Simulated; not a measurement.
## MgS(100) slab (72 atoms): cheaper and dearer calculations compared

Aim: see how far forces, energy and gap of MgS(100) slab (72 atoms) move when the settings change, and what each change costs. A setting counts as converged where the r.m.s. difference of forces stays under 1 % of the r.m.s. force.

Calculated with an electronic-structure code; Kohn-Sham DFT, PBE, PAW (set soft_2), plane waves.

Report form: the programs' logs are mostly left out.

## 1. The starting structure

The cell holds 72 atoms: 36 Mg and 36 S. Its edges and angles: a = 11.031 Å, b = 11.031 Å, c = 21.800 Å, α = 90.0°, β = 90.0°, γ = 90.0°. It derives from MgS (rock-salt). Rock-salt MgS (a = 5.2 Å), (100) slab of 4 repeat layers, 3 x 3 surface cells, 14 Å of vacuum; not relaxed, displaced by a Gaussian of 0.02 Å. Vacuum lies along c.

What the set-up can't give: Beside vacuum, support functions can miss their usual error bounds without a warning. Only the Γ point is sampled in the main run, in a cell whose shortest periodic width is 11 Å.

## 2. Plane-wave single point

This run is the reference for what follows, at a cutoff of 420 eV.

The input, input.yaml:

```yaml
crystal:
  lattice:
    - [11.03087, 0.0, 0.0]
    - [0.0, 11.03087, 0.0]
    - [0.0, 0.0, 21.8]
  atoms:
    - { symbol: Mg, position: [0.00245, 0.99902, 0.31998] }
    - { symbol: S, position: [0.16862, 0.16445, 0.32127] }
    - { symbol: Mg, position: [0.16958, 0.1691, 0.44147] }
    - { symbol: S, position: [0.00094, 0.33498, 0.44176] }
    - { symbol: Mg, position: [0.00233, 0.00043, 0.55887] }
    - { symbol: S, position: [0.17144, 0.1647, 0.56179] }
    - { symbol: Mg, position: [0.1691, 0.16654, 0.68074] }
    - { symbol: S, position: [0.00267, 0.33243, 0.67981] }
[... 60 atom lines left out ...]
    - { symbol: Mg, position: [0.66654, 0.67126, 0.55961] }
    - { symbol: S, position: [0.83288, 0.83252, 0.55981] }
    - { symbol: Mg, position: [0.83589, 0.83316, 0.67842] }
    - { symbol: S, position: [0.67045, 0.99737, 0.67906] }
kpoints:
  mp_grid: { grid: [1, 1, 1] }
hamiltonian:
  xc: pbe
scf:
  occupations: { method: fixed }
output:
  forces: true
  populations: true
  dos:
    method: { smearing: { sigma: 0.1 } }
    de: 0.1
    projected: { site_lists: { Mg: [Mg], S: [S] } }
  eigenvalues: true
  write_density: true
  write_potential: true
  volumetric_format: npy
  elf: true
```

Run with:

```sh
> dft run input.yaml --threads 4 --pin off --max-ram 8192MiB --backend cpu --events-out ev --progress --plain --runs-dir out
```

It took 29 s on 4 threads of Arm Neoverse V2, shared host; peak memory 2.7 GiB.

The program notes that the exchange-correlation potential is rough where the density is thin.

The run gave:

- free energy: -101824.5241 eV
- free energy per atom: -1414.2295 eV/atom
- SCF cycles: 7
- r.m.s. force component: 0.2823 eV/Å
- longest force: 0.8097 eV/Å
- Fermi energy: 0.5526 eV
- gap (highest filled to lowest empty level): 2.862 eV
- potential in mid-vacuum, over the Fermi level: 4.798 eV
- potential 4.5 Å over the upper face: 4.795 eV
- potential 4.5 Å under the lower face: 4.8 eV
- spilling of the projection: 0.008852

The r.m.s. force component of 0.28 eV/Å sets the scale for the differences below.

## 3. Own harder PAW set (620 eV)

The potentials are swapped, which tests an error that a higher cutoff doesn't remove. Both sets freeze the same number of core electrons. Besides, the cutoff goes from 420 to 620 eV.

This step: Kohn-Sham DFT, PBE, PAW (dft set), plane waves.

input.yaml, the sections that differ from step 2:

```yaml
hamiltonian:
  xc: pbe
  pseudopotentials: { kind: paw, source: dft }
output:
  forces: true
  populations: intrinsic
  dos:
    method: { smearing: { sigma: 0.15 } }
    de: 0.1
    projected: { site_lists: { Mg: [Mg], S: [S] } }
  eigenvalues: true
# crystal, kpoints, scf: as in step 2
```

Run time: 53 s. Hardware: 4 threads; peak memory 5.4 GiB.

Keys that differ from the reference: hamiltonian.pseudopotentials.kind = "paw" and hamiltonian.pseudopotentials.source = "dft".

Forces differ from the reference by 0.67 meV/Å r.m.s., 0.24 % of their size. It took 53 s and 10 cycles; the reference's time can't be set against it, since the two runs asked for unlike analyses.

## 4. Support functions low

The cell is solved in localised support functions.

This step: Kohn-Sham DFT, PBE, PAW (set soft_2), localised support functions (low).

input.yaml, the sections that differ from step 3:

```yaml
hamiltonian:
  xc: pbe
scf:
  occupations: { method: fixed }
  eigensolver: { kind: { support_functions: { accuracy: low } } }
  mixing: { beta: 0.2 }
  max_iter: 150
output:
  forces: true
  populations: true
  dos:
    method: { smearing: { sigma: 0.1 } }
    de: 0.1
    projected: { site_lists: { Mg: [Mg], S: [S] } }
  eigenvalues: true
# crystal, kpoints: as in step 3
```

Run time: 93 s. Hardware: 4 threads; peak memory 3.3 GiB; 6.1 min of CPU time.

The program notes that the band table was not solved further than the SCF left it and it switched symmetry off.

Keys that differ from the reference: support_functions.accuracy = "low", scf.max_iter = 150 and scf.mixing.beta = 0.2.

Forces differ from the reference by 0.79 meV/Å r.m.s., 0.28 % of their size, well within a tolerance of 1 %; the energy by -0.46 meV/atom. It took 93 s and 14 cycles; the reference's time can't be set against it, since the two runs asked for unlike analyses.

## 5. Isolated slab (cell lengthened by the program)

Periodic images along the normal couple through the vacuum; this run cuts them off.

This step: Kohn-Sham DFT, PBE, PAW (set soft_2), plane waves.

The input, input.yaml:

```yaml
crystal:
  lattice:
    - [11.03087, 0.0, 0.0]
    - [0.0, 11.03087, 0.0]
    - [0.0, 0.0, 21.8]
  atoms:
    [... the 72 atom lines of step 2 ...]
  periodic: [true, true, false]
kpoints:
  mp_grid: { grid: [1, 1, 1] }
hamiltonian:
  xc: pbe
scf:
  occupations: { method: fixed }
output:
  forces: true
  populations: true
  dos:
    method: { smearing: { sigma: 0.08 } }
    de: 0.1
    projected: { site_lists: { Mg: [Mg], S: [S] } }
  eigenvalues: true
  write_density: true
  write_potential: true
  volumetric_format: npy
```

Wall time 57 s (4 threads); peak memory 4.7 GiB.

The program notes that it set the height of the cell itself.

Forces differ from the reference by 0.21 meV/Å r.m.s., 0.075 % of their size. It took 57 s and 8 cycles; the reference's time can't be set against it, since the two runs asked for unlike analyses.

Numbers from this run:

```yaml
free_energy: -101824.5241 eV
free_energy_per_atom: -1414.2295 eV/atom
scf_cycles: 8
r_m_s_force_component: 0.2823 eV/Å
longest_force: 0.8093 eV/Å
fermi_energy: -4.798 eV
spacing_of_highest_filled_and_lowest_empty_level: 2.864 eV
potential_4p5_a_over_the_upper_face: 4.804 eV
potential_4p5_a_under_the_lower_face: 4.804 eV
spilling_of_the_projection: 0.008852
```

Length of the force by element and coordination:

```
element  coordination  atoms  mean length of the force (eV/Å)  spread   least   most
     Mg           all     36                            0.404   0.255  0.0503  0.809
     Mg             5     18                            0.648  0.0776   0.512  0.809
     Mg             6     18                            0.159  0.0646  0.0503  0.350
      S           all     36                            0.455   0.208   0.110  0.799
      S             5     18                            0.641  0.0889   0.451  0.799
      S             6     18                            0.269  0.0973   0.110  0.439
```

Löwdin charges by element and coordination (they lack the spilled electrons, 0.071 e an atom on average):

```
element  coordination  atoms  mean charge (e)  spread  least   most
     Mg           all     36             1.45  0.0055   1.44   1.46
     Mg             5     18             1.45  0.0019   1.45   1.46
     Mg             6     18             1.44  0.0016   1.44   1.45
      S           all     36            -1.31  0.0067  -1.32  -1.30
      S             5     18            -1.30  0.0023  -1.31  -1.30
      S             6     18            -1.31  0.0011  -1.32  -1.31
```

States in the cell by windows of 1 eV, zero at the Fermi level; the larger projections on atomic orbitals stand beside the total:

```
from (eV)  to (eV)  total   S p  Mg s   S s
      -14      -13    0.0   0.0   0.0   0.0
      -13      -12    2.5   0.0   1.0   1.5
      -12      -11   42.5   0.5   5.8  36.0
      -11      -10   27.0   0.1   0.5  26.3
      -10       -5    0.0   0.0   0.0   0.0
       -5       -4    7.5   5.7   1.5   0.2
       -4       -3   55.4  45.4   7.4   1.8
       -3       -2   37.1  32.6   2.8   0.7
       -2       -1   41.0  39.0   0.5   0.2
       -1        0   73.0  70.9   0.4   0.2
        0        1    2.0   2.0   0.0   0.0
        1        2    0.0   0.0   0.0   0.0
        2        3    2.0   0.1   1.2   0.6
        3        4   25.9   2.8  13.4   1.0
        4        5   34.2   2.6  11.2   0.8
```

The curve was stored every 0.10 eV, coarse against its broadening of 0.08 eV, so these counts are rough.

With fixed occupations the program's Fermi level is the highest filled level; weight inside the gap is the broadening of levels at its edges.

The stored curve holds about 288 of the 576 electrons; the rest, give or take the few that broadening carries across the Fermi level, lie in deeper levels below its range.

The levels nearest the highest filled one (over half full), pooled over k-points and spins:

```
level less the highest filled one (eV)  occupation
                                -0.137           2
                                -0.120           2
                                -0.107           2
                                -0.103           2
                               -0.0021           2
                                     0           2
                                  2.86           0
                                  3.20           0
                                  3.51           0
                                  3.54           0
                                  3.56           0
                                  3.57           0
```

Planar average of the electrostatic potential energy along the normal, with the Fermi level as zero, after a running mean with a triangular window 4 Å wide at its base:

```
height (Å)  potential energy (eV)
       0.0                   4.80
       1.2                   4.80
       2.2                   4.80
       3.4                   4.78
       4.5                   4.34
       5.6                   1.21
       6.7                  -3.62
       7.9                  -3.21
       8.9                  -3.38
      10.1                  -3.53
      11.3                  -3.11
      12.5                  -3.80
      13.5                  -3.02
      14.7                  -3.97
      15.8                  -0.64
      16.9                   3.58
      18.0                   4.73
      19.2                   4.79
      20.2                   4.79
      21.4                   4.79
      22.6                   4.79
      23.6                   4.79
      24.8                   4.79
      26.0                   4.79
      27.0                   4.79
      28.2                   4.79
      29.3                   4.79
      30.5                   4.80
      31.5                   4.80
      32.7                   4.80
      33.9                   4.80
      34.9                   4.80
      36.1                   4.80
      37.2                   4.80
      38.3                   4.80
      39.4                   4.80
```

## 6. Cutoff 300 eV

The basis is cut, and this run measures the price in accuracy. It goes from 420 to 300 eV.

input.yaml, the sections that differ from step 5:

```yaml
crystal:
  lattice:
    - [11.03087, 0.0, 0.0]
    - [0.0, 11.03087, 0.0]
    - [0.0, 0.0, 21.8]
  atoms:
    [... the 72 atom lines of step 2 ...]
output:
  forces: true
  populations: true
  dos:
    method: { smearing: { sigma: 0.15 } }
    de: 0.1
    projected: { site_lists: { Mg: [Mg], S: [S] } }
  eigenvalues: true
basis:
  ecutwfc: "300 eV"
# kpoints, hamiltonian, scf: as in step 5
```

The job ended after 17 s (4 threads; peak memory 1.8 GiB).

The program notes that the cutoff lies under the one recommended for these potentials.

Forces differ from the reference by 0.71 meV/Å r.m.s., 0.25 % of their size, well within a tolerance of 1 %; the energy by +15 meV/atom. The setting is coarser than the default on purpose.

## 7. K-mesh 2×2×1

Large cells are often run on few k-points; this run checks whether the reference had enough.

input.yaml, the sections that differ from step 6:

```yaml
kpoints:
  mp_grid: { grid: [2, 2, 1] }
output:
  forces: true
  populations: true
  dos:
    method: { smearing: { sigma: 0.08 } }
    de: 0.1
    projected: { site_lists: { Mg: [Mg], S: [S] } }
  eigenvalues: true
# crystal, hamiltonian, scf: as in step 6
# basis: removed
```

Wall time 2.1 min (4 threads); peak memory 6.3 GiB.

The program notes that it cut back its work space to fit the memory limit.

Forces differ from the reference by 19 meV/Å r.m.s., 6.7 % of their size, far over a tolerance of 1 %; the energy by -41 meV/atom and the gap by -0.16 eV. It took 2.1 min and 7 cycles; the reference's time can't be set against it, since the two runs asked for unlike analyses. This is the tighter run, so the reference isn't converged in this setting (nor is this run shown to be).

[end of part 1 of 3]

[Logs are printed without paths, hosts, clocks, repeated set-up lines and the standing remarks that a program may print on its own settings, such as how far it seeks lower states.]

[Hosts, paths, dates, database ids (printed as entryN), source tags and the programs' standing remarks are cut or masked in the printed files.]
